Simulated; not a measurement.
# 1T-PdS2 monolayer in a perpendicular field, part 2 of 2

Wanted: the out-of-plane response of the 1T-PdS2 monolayer. A positive field points along +c.

Plane-wave DFT, PBE-D3(BJ), built-in PAW.

So far. Step 2 (Relaxation): The lattice constant a goes from 3.550 to 3.512 Å.

## Step 3: Atoms held, field 0, start network

A sawtooth potential applies the field, turning back in the middle of the vacuum. With the dipole correction the typed value is the field outside the slab. The induced dipole is small, so the SCF threshold is tight.

The cell differs from the one that the last finished run ended in (c 35.378 → 20.516 Å).

File input.yaml:

```yaml
crystal:
  lattice:
    - [3.511953624, 0.0, 0.0]
    - [-1.755976812, 3.0414410553, 0.0]
    - [0.0, 0.0, 20.5157436761]
  atoms:
    - { symbol: S, position: [0.6666666667, 0.3333333333, 0.4386874852] }
    - { symbol: Pd, position: [0.0, 0.0, 0.5] }
    - { symbol: S, position: [0.3333333333, 0.6666666667, 0.5613125148] }
kpoints:
  mp_grid: { grid: [18, 18, 1] }
  band_path:
    path: [[0, 0, 0], [0.5, 0, 0], [0.33333333, 0.33333333, 0], [0, 0, 0]]
    npoints: 16
hamiltonian:
  xc: pbe
  dispersion: d3bj
scf:
  occupations: { method: fermi_dirac, width: 0.02585 }
  convergence: { dr2_threshold: 1.0e-10 }
efield:
  axis: 3
  dipole_correction: true
  ramp_position: 0.97
  ramp_width: 0.06
  amplitude: 0
output:
  dos: { projected: true, e_range: [-6, 5] }
  write_potential: true
  write_density: true
  volumetric_format: npy
  elf: true
```

Command:

```console
$ dft run input.yaml --threads 2 --pin off --max-ram 3072MiB --backend cpu --events-out ev --progress --plain --runs-dir out
```

Numbers of over 12 decimals in the logs are rounded to 6 here.

What it wrote:

```text
[...]
Crystal: 3 atoms, lattice volume = 219.137 Å³
Basis set: ecut = 420 eV, 4275 PW (Γ)
Bands: 19, of which v1, the nominal top of the filled ones, is band 15 counted from 1 (14 counted from 0)
Symmetry: 6 space group operations
k-points: 37 of 324 (time reversal used)
[...]
SCF iter   1: F=—  HF=-8778.291848 eV  |F-HF|=—  |Δ(HF+E_count)|=         —  Δρ=1.54e-3  dr2=4.06e-3  ethr=1.77e-3  p=0.000 e·Å  D=4.21e-14 V/Å  ΔV_dip=-0.00 eV  dr2_dipole=1.18e-9  V_vac-E_F(+/−)=5.73/5.73 eV  ⟨swp⟩=9.4  Hψ=4746  notcnv=0
efield: sawtooth ramp at fractional position 0.9700 (set: `efield.ramp_position`, or a place that a band, a saddle search or an elastic batch's reference lends), width 0.0600; the density the first Hamiltonian is built on has a dipole p = 0.000 e·Å; the dipole correction subtracts the counter field D = 4.21e-14 V/Å, which shifts the + side's vacuum level by -0.00 eV against the − side's; the planar-averaged density in the ramp window peaks in size at 3.5e-6 e/Å³
[...]
SCF iter   2: F=—  HF=-8778.292979 eV  |F-HF|=—  |Δ(HF+E_count)|=   1.13e-3  Δρ=1.21e-3  dr2=6.83e-3  ethr=1.35e-5  p=0.000 e·Å  D=2.21e-5 V/Å  ΔV_dip=-0.00 eV  dr2_dipole=1.01e-7  V_vac-E_F(+/−)=5.75/5.75 eV  ⟨swp⟩=2.8  Hψ=1818  notcnv=0
[...]
SCF iter  12: F=-8778.292247 eV  HF=-8778.292247 eV  |F-HF|=7.28e-12  |Δ(HF+E_count)|=  7.82e-11  Δρ=5.55e-8  dr2=1.14e-11  ethr=1.00e-12  p=-0.000 e·Å  D=-7.55e-8 V/Å  ΔV_dip=0.00 eV  dr2_dipole=4.01e-13  V_vac-E_F(+/−)=5.67/5.67 eV  ⟨swp⟩=2.4  Hψ=2163  notcnv=0
SCF 1 converged in 12 iterations: F = -8778.292247 eV  dr2 = 1.14e-11
[...]
NSCF: frozen V_eff on 49 k-points
efield: sawtooth ramp at fractional position 0.9700 (kept from the solve that this one continues, or follows in the run), width 0.0600; the density the first Hamiltonian is built on has a dipole p = -0.000 e·Å; the dipole correction subtracts the counter field D = -7.55e-8 V/Å, which shifts the + side's vacuum level by +0.00 eV against the − side's; the planar-averaged density in the ramp window peaks in size at 1.9e-6 e/Å³
WARN: The output density's exchange-correlation potential varies sharply where the density is thin. Do not read a vacuum level from v_tot or v_xc, or from such a field of the output density. On a cell that repeats whose density bears no net charge and no dipole along the vacuum's axis use v_es (v_loc + v_h of the components); under efield.dipole_correction with no amplitude use v_es + v_field, which holds any externa [...]
SCF converged after 12 iterations
Free energy (F): -8778.292247 eV
[...]
Internal energy: -8778.292247 eV  (E = F + TS)
E sigma→0 (E₀):  -8778.292247 eV
Fermi energy:    -1.808360 eV
Dipole field:    D = 0.000001 V/Å  (p = 0.000001 e·Å, saw-weighted, corrected)
Work function:   Φ+ = 5.6677 eV   Φ− = 5.6678 eV
Levels:          The Fermi level and band energies are counted from a zero that moves with the ramp; work functions are not
[...]
--- Band table (eV; the first three rows and the last of 37) ---
  k-point 0: bands = [... 11 lower, -3.4464, -3.0737, -2.4295, -2.4295, 0.1471, 0.1471, 3.1573, 3.4440]
  k-point 1: bands = [... 11 lower, -3.5218, -3.0163, -2.4769, -2.4303, -0.0299, 0.1044, 3.2293, 3.5004]
  k-point 2: bands = [... 11 lower, -3.7328, -2.8681, -2.5845, -2.4482, -0.4596, -0.0004, 3.4243, 3.6497]
  k-point 36: bands = [... 11 lower, -5.0503, -4.6015, -3.5024, -3.5024, -0.8839, -0.8839, 5.2742, 6.5099]
```

Elapsed: 15 s, on 2 threads of Intel Xeon at 2.70GHz, shared host; peak memory 0.51 GiB; 29 s of CPU time.

This step gave:

- gap on the k-mesh: 1.221 eV
- dipole along the normal: 8.95e-7 e·Å
- gap along the path: 1.227 eV
- smallest direct gap along the path: 1.454 eV
- ionisation energy, upper face: 6.289 eV
- electron affinity, upper face: 5.062 eV
- gap, the smaller of path and mesh: 1.221 eV

Running mean over a fixed 2.7 Å (it still follows the layers) of the planar mean; the ramp of the sawtooth is left out. Electron's electrostatic potential energy less the Fermi level against z:

z (Å), electron's electrostatic potential energy less the Fermi level (eV) and a bar from the least value:
```
     2.85       5.67 ##############################
     3.28       5.67 ##############################
     3.70       5.67 ##############################
     3.99       5.67 ##############################
     4.42       5.67 ##############################
     4.84       5.67 ##############################
     5.27       5.66 ##############################
     5.70       5.65 ##############################
     5.98       5.64 ##############################
     6.41       5.56 ##############################
     6.84       5.26 #############################
     7.27       4.22 ###########################
     7.69       2.48 #######################
     8.12       0.51 ###################
     8.41      -0.91 ################
     8.83      -3.34 ##########
     9.26      -5.82 #####
     9.69      -7.54 #
    10.12      -8.18 
    10.40      -8.18 
    10.83      -7.54 #
    11.26      -5.82 #####
    11.68      -3.34 ##########
    12.11      -0.91 ################
    12.39       0.51 ###################
    12.82       2.48 #######################
    13.25       4.22 ###########################
    13.68       5.26 #############################
    14.10       5.56 ##############################
    14.53       5.64 ##############################
    14.82       5.65 ##############################
    15.24       5.66 ##############################
    15.67       5.67 ##############################
    16.10       5.67 ##############################
    16.53       5.67 ##############################
    16.81       5.67 ##############################
    17.24       5.67 ##############################
    17.67       5.67 ##############################
```

The density of states has structure finer than the step of the table below, so its rows give means over 0.25 eV, whole bins alone (the curve runs from -6 to 2.6 eV). Peaks (eV: height): -5.810: 22.6, -5.500: 18.8, -4.260: 7.10, -2.800: 7.68, -2.000: 6.65, 0.840: 6.69, 1.330: 7.63.

The density of states by energy, zero at the Fermi level of the run, which the smearing sets inside the gap; means over each step:

energy (eV), density of states (states/eV a cell) and a bar:
```
    -5.75        6.9 ##########################
    -5.50        7.9 ##############################
    -5.25        1.0 ####
    -5.00        2.3 #########
    -4.75        3.2 ############
    -4.50        3.5 #############
    -4.25        5.4 #####################
    -4.00        2.8 ##########
    -3.75        3.4 #############
    -3.50        0.9 ###
    -3.25        1.0 ####
    -3.00        2.5 ##########
    -2.75        5.4 ####################
    -2.50        2.6 ##########
    -2.25        1.4 #####
    -2.00        4.1 ################
    -1.75        3.1 ############
    -1.50        3.0 ###########
    -1.25        2.9 ###########
    -1.00        3.3 #############
    -0.75        3.1 ############
    -0.50        0.2 #
    -0.25        0.0 
     0.00        0.0 
     0.25        0.0 
     0.50        0.0 
     0.75        3.6 ##############
     1.00        2.5 ##########
     1.25        4.2 ################
     1.50        4.0 ###############
     1.75        1.5 ######
     2.00        0.2 #
     2.25        0.0
```

Projected DOS per atom over height of the atomic layer and energy from the Fermi level. Layers: S Pd S from below.

Ten even steps from '_' (0.00 states/eV) to '@' (3.26 states/eV), each cell a mean:
```
______
______
::..::
==--==
--::--
______
______
______
--__--
--..--
--::--
==--==
......
--**--
__==__
__..__
..##..
--%%--
::++::
..::..
::@@::
--##--
```
Columns: height of the atomic layer (Å) from 9 to 11.5; rows upwards: energy from the Fermi level (eV) from -5.96 to 2.59.

Electronic bands along the path, in eV, zero at the Fermi level of the run, which the smearing sets inside the gap:

```
  point  band 12  band 13  band 14  band 15  band 16  band 17  band 18  band 19
      Γ    -1.64    -1.27    -0.62    -0.62     1.96     1.96     4.97     5.25
halfway    -2.53    -1.31    -0.99    -0.93     0.61     1.61     5.89     6.17
      M    -3.08    -2.34    -2.31    -1.99     1.49     1.73     5.60     6.35
halfway    -3.04    -2.98    -1.84    -1.64     1.06     1.35     6.41     7.36
      K    -3.24    -2.79    -1.69    -1.69     0.92     0.92     7.08     8.32
halfway    -2.67    -1.51    -1.41    -0.74     0.94     1.03     6.33     6.37
      Γ    -1.64    -1.27    -0.62    -0.62     1.96     1.96     4.97     5.25
```

ELF in the ca plane at fractional y = 0.000, with atoms of Pd within 0.2 Å of it. It is the smooth field of the valence electrons, not physical close to the nuclei.

Ten even steps from '0' (0.00) to '9' (0.73), each cell a mean:
```
00000000000000000001247657521000000000000000
00000000000000000012334665333210000000000000
00000000000000001357763333577642100000000000
00000000000000014689985224799975200000000000
00000000000000024799996224899985310000000000
00000000000000012578874223688863100000000000
00000000000000000234543443355421000000000000
00000000000000000001235676422100000000000000
00000000000000000001247547621000000000000000
```
Columns run along c (16.0 Å, from fractional 0.08 to 0.86 of the cell), rows up along a (3.5 Å). Atoms in or near the plane, at fractional coordinates: Pd at (0.50, 0.00).

Electrostatic potential energy in the ca plane at fractional y = 0.000, with atoms of Pd within 0.2 Å of it. With pseudopotentials it is smooth inside the atoms' cores, unlike the true potential.

Ten even steps from '0' (-35 eV) to '9' (4 eV), each cell a mean:
```
99999999999999999999860000389999999999999999
99999999999999999999984102689999999999999999
99999999999999999999888777888999999999999999
99999999999999999998788888878899999999999999
99999999999999999998778998878899999999999999
99999999999999999998888888888999999999999999
99999999999999999999886435789999999999999999
99999999999999999999871000589999999999999999
99999999999999999999850000289999999999999999
```
Columns run along c (16.0 Å, from fractional 0.08 to 0.86 of the cell; values clipped at the 3rd and 97th percentile), rows up along a (3.5 Å). Atoms in or near the plane, at fractional coordinates: Pd at (0.50, 0.00).

Valence density in the ca plane at fractional y = 0.000, with atoms of Pd within 0.2 Å of it. It is the smooth field of the valence electrons, not physical close to the nuclei.

Ten steps, logarithmic in the rise over the least value, from '0' (0 e/Å³) to '9' (13 e/Å³), each cell a mean:
```
00000000000000000000137998521000000000000000
00000000000000000001124775321000000000000000
00000000000000000011223333222100000000000000
00000000000000000012222222222110000000000000
00000000000000000012332212232210000000000000
00000000000000000012222222222100000000000000
00000000000000000001223454321100000000000000
00000000000000000001136887421000000000000000
00000000000000000000148999621000000000000000
```
Columns run along c (16.0 Å, from fractional 0.08 to 0.86 of the cell), rows up along a (3.5 Å). Atoms in or near the plane, at fractional coordinates: Pd at (0.50, 0.00).

The gap is 1.22 eV, with the valence edge 6.29 eV and the conduction edge 5.06 eV under the upper vacuum level.

## Step 4: Atoms held, field 0.1 V/Å

Changes to input.yaml since step 3:

```diff
@@ -23,7 +23,6 @@
   dipole_correction: true
-  ramp_position: 0.97
-  ramp_width: 0.06
-  amplitude: 0
+  ramp_position: 0.9391
+  ramp_width: 0.1219
+  amplitude: 0.1
 output:
-  dos: { projected: true, e_range: [-6, 5] }
   write_potential: true
@@ -31,2 +30 @@
   volumetric_format: npy
-  elf: true
```

What it wrote:

```text
[...]
Crystal: 3 atoms, lattice volume = 219.137 Å³
Basis set: ecut = 420 eV, 4275 PW (Γ)
Bands: 19, of which v1, the nominal top of the filled ones, is band 15 counted from 1 (14 counted from 0)
Symmetry: 6 space group operations
k-points: 37 of 324 (time reversal used)
[...]
--- Band table (eV; the first three rows and the last of 37) ---
  k-point 0: bands = [... 11 lower, -3.4474, -3.0739, -2.4301, -2.4301, 0.1466, 0.1466, 3.0368, 3.5214]
  k-point 1: bands = [... 11 lower, -3.5226, -3.0167, -2.4774, -2.4308, -0.0305, 0.1038, 3.1006, 3.5888]
  k-point 2: bands = [... 11 lower, -3.7335, -2.8688, -2.5849, -2.4487, -0.4602, -0.0010, 3.2757, 3.7633]
  k-point 36: bands = [... 11 lower, -5.0508, -4.6020, -3.5064, -3.4996, -0.8859, -0.8831, 5.2726, 6.4843]
[key lines of the parts left out:]
SCF converged after 14 iterations
Free energy (F): -8778.293590 eV
Fermi energy:    -1.808914 eV
Dipole field:    D = 0.022172 V/Å  (p = 0.026851 e·Å, saw-weighted, corrected)
```

Run time: 14 s. Hardware: 2 threads; peak memory 0.5 GiB; 27 s of CPU time.

The dipole is 0.0269 e·Å, and the gap 1.221 eV.

## Step 5: Atoms held, field -0.1 V/Å

Changes to input.yaml since step 4:

```diff
@@ -25,3 +25,3 @@
   ramp_width: 0.1219
-  amplitude: 0.1
+  amplitude: -0.1
 output:
```

What it wrote:

```text
[...]
Crystal: 3 atoms, lattice volume = 219.137 Å³
Basis set: ecut = 420 eV, 4275 PW (Γ)
Bands: 19, of which v1, the nominal top of the filled ones, is band 15 counted from 1 (14 counted from 0)
Symmetry: 6 space group operations
k-points: 37 of 324 (time reversal used)
[...]
--- Band table (eV; the first three rows and the last of 37) ---
  k-point 0: bands = [... 11 lower, -3.4472, -3.0738, -2.4299, -2.4299, 0.1467, 0.1467, 3.0369, 3.5216]
  k-point 1: bands = [... 11 lower, -3.5225, -3.0166, -2.4773, -2.4306, -0.0303, 0.1040, 3.1007, 3.5890]
  k-point 2: bands = [... 11 lower, -3.7333, -2.8686, -2.5847, -2.4485, -0.4600, -0.0008, 3.2759, 3.7635]
  k-point 36: bands = [... 11 lower, -5.0507, -4.6018, -3.5062, -3.4994, -0.8857, -0.8829, 5.2728, 6.4844]
[key lines of the parts left out:]
SCF converged after 14 iterations
Free energy (F): -8778.293590 eV
Fermi energy:    -1.808755 eV
Dipole field:    D = -0.022172 V/Å  (p = -0.026851 e·Å, saw-weighted, corrected)
```

Wall time 18 s (2 threads); peak memory 0.5 GiB; 34 s of CPU time.

The dipole is -0.0269 e·Å, and the gap 1.221 eV.

## Step 6: Response, atoms held

This step: plane-wave DFT, PBE-D3(BJ), built-in PAW; response to a field along the normal, atoms held.

The dipoles give the slope, and the difference of two potentials shows where the field is screened.

This step gave:

| Property | Result |
| --- | --- |
| equivalent conductor thickness p/(ε₀AE) | 4.549 Å |
| distance between the outer atoms | 2.516 Å |

Dipole of the cell against applied field:

```
applied field (V/Å)  dipole of the cell (e·Å)
            -0.1000                   -0.0269
             0.0000                    8.9e-7
             0.1000                    0.0269
```

Local field over the applied field, running mean. From the potentials at -0.1 and 0.1 V/Å; running mean over 2.5 Å. The local field over applied field by z:

z (Å), local field over applied field and a bar:
```
     4.13      1.000 ##############################
     4.56      0.999 ##############################
     4.99      0.997 ##############################
     5.41      0.992 ##############################
     5.84      0.979 #############################
     6.27      0.951 #############################
     6.70      0.894 ###########################
     7.12      0.794 ########################
     7.55      0.659 ####################
     7.98      0.509 ###############
     8.41      0.355 ##########
     8.83      0.215 ######
     9.26      0.108 ###
     9.69      0.045 #
    10.12      0.019 
    10.40      0.019 
    10.83      0.045 #
    11.26      0.108 ###
    11.68      0.215 ######
    12.11      0.355 ##########
    12.54      0.509 ###############
    12.96      0.659 ####################
    13.39      0.794 ########################
    13.82      0.894 ###########################
    14.25      0.951 #############################
    14.67      0.979 #############################
    15.10      0.992 ##############################
    15.53      0.997 ##############################
    15.96      0.999 ##############################
    16.38      1.000 ##############################
```

Electrons, planar mean, per unit field. The induced electron density by z:

z (Å), induced electron density (e/Å³ per V/Å) and a bar from the least value:
```
      4.5    0.00000 ###############
      5.0    0.00001 ###############
      5.5    0.00005 ###############
      6.0    0.00013 ################
      6.5    0.00037 #################
      7.0    0.00096 ###################
      7.5    0.00220 #########################
      8.0    0.00347 ##############################
      8.5    0.00230 #########################
      9.0    0.00115 ####################
      9.5    0.00042 #################
     10.0    0.00005 ###############
     10.5   -0.00006 ###############
     11.0   -0.00038 #############
     11.5   -0.00115 ##########
     12.0   -0.00223 #####
     12.5   -0.00347 
     13.0   -0.00225 #####
     13.5   -0.00099 ###########
     14.0   -0.00038 #############
     14.5   -0.00014 ##############
     15.0   -0.00005 ###############
     15.5   -0.00002 ###############
     16.0    0.00000 ###############
```

The smaller of the gaps on the path and on the k-mesh, counted as 0 under 0.03 eV. The gap stays at 1.22 eV for applied field from -0.1 to 0.1 V/Å.

By hand: between -0.1 and 0.1 V/Å the dipole changes by 0.05370 e·Å, a slope of 0.2685 e·Å²/V. A perfect conductor of thickness t has p = ε₀AEt, so t = 180.95 × 0.2685 / 10.681 = 4.55 Å (e/ε₀ = 180.95 V·Å, A in Å²).

The induced dipole is that of a conductor 4.55 Å thick.

## Step 7: Outcome

```
gap without field                          : 1.22 eV
ionisation energy, upper face              : 6.29 eV
electron affinity, upper face              : 5.06 eV
equivalent conductor thickness, atoms held : 4.55 Å
```

What this shows: The induced dipole equals that of a perfect conductor 4.55 Å thick, while the outer atoms lie 2.52 Å apart; an out-of-plane ε follows only once a thickness t is chosen, by 1 − 1/ε = 4.55 Å / t. The gap stays within 0.01 eV of 1.22 eV over the fields run, up to 0.1 V/Å in size. Semilocal functionals give gaps that are too small, and excitons are not included. Spin-orbit coupling is left out, which matters for the bands of elements this heavy.

[Logs are printed without paths, hosts, clocks, repeated set-up lines and the standing remarks that a program may print on its own settings, such as how far it seeks lower states.]

[Hosts, paths, dates, database ids (printed as entryN), source tags and the programs' standing remarks are cut or masked in the printed files.]

[Maps of the electrostatic potential energy from the program leave out the sawtooth potential of an applied field or a dipole correction, so their vacuum need not be flat; planar profiles and work functions include it.]

[The density of states shown here was stored with 400 of the rows of the run's finer table, so its peaks can read low, often by over a quarter, or be missed, and its means over a window can be off by a tenth or more.]
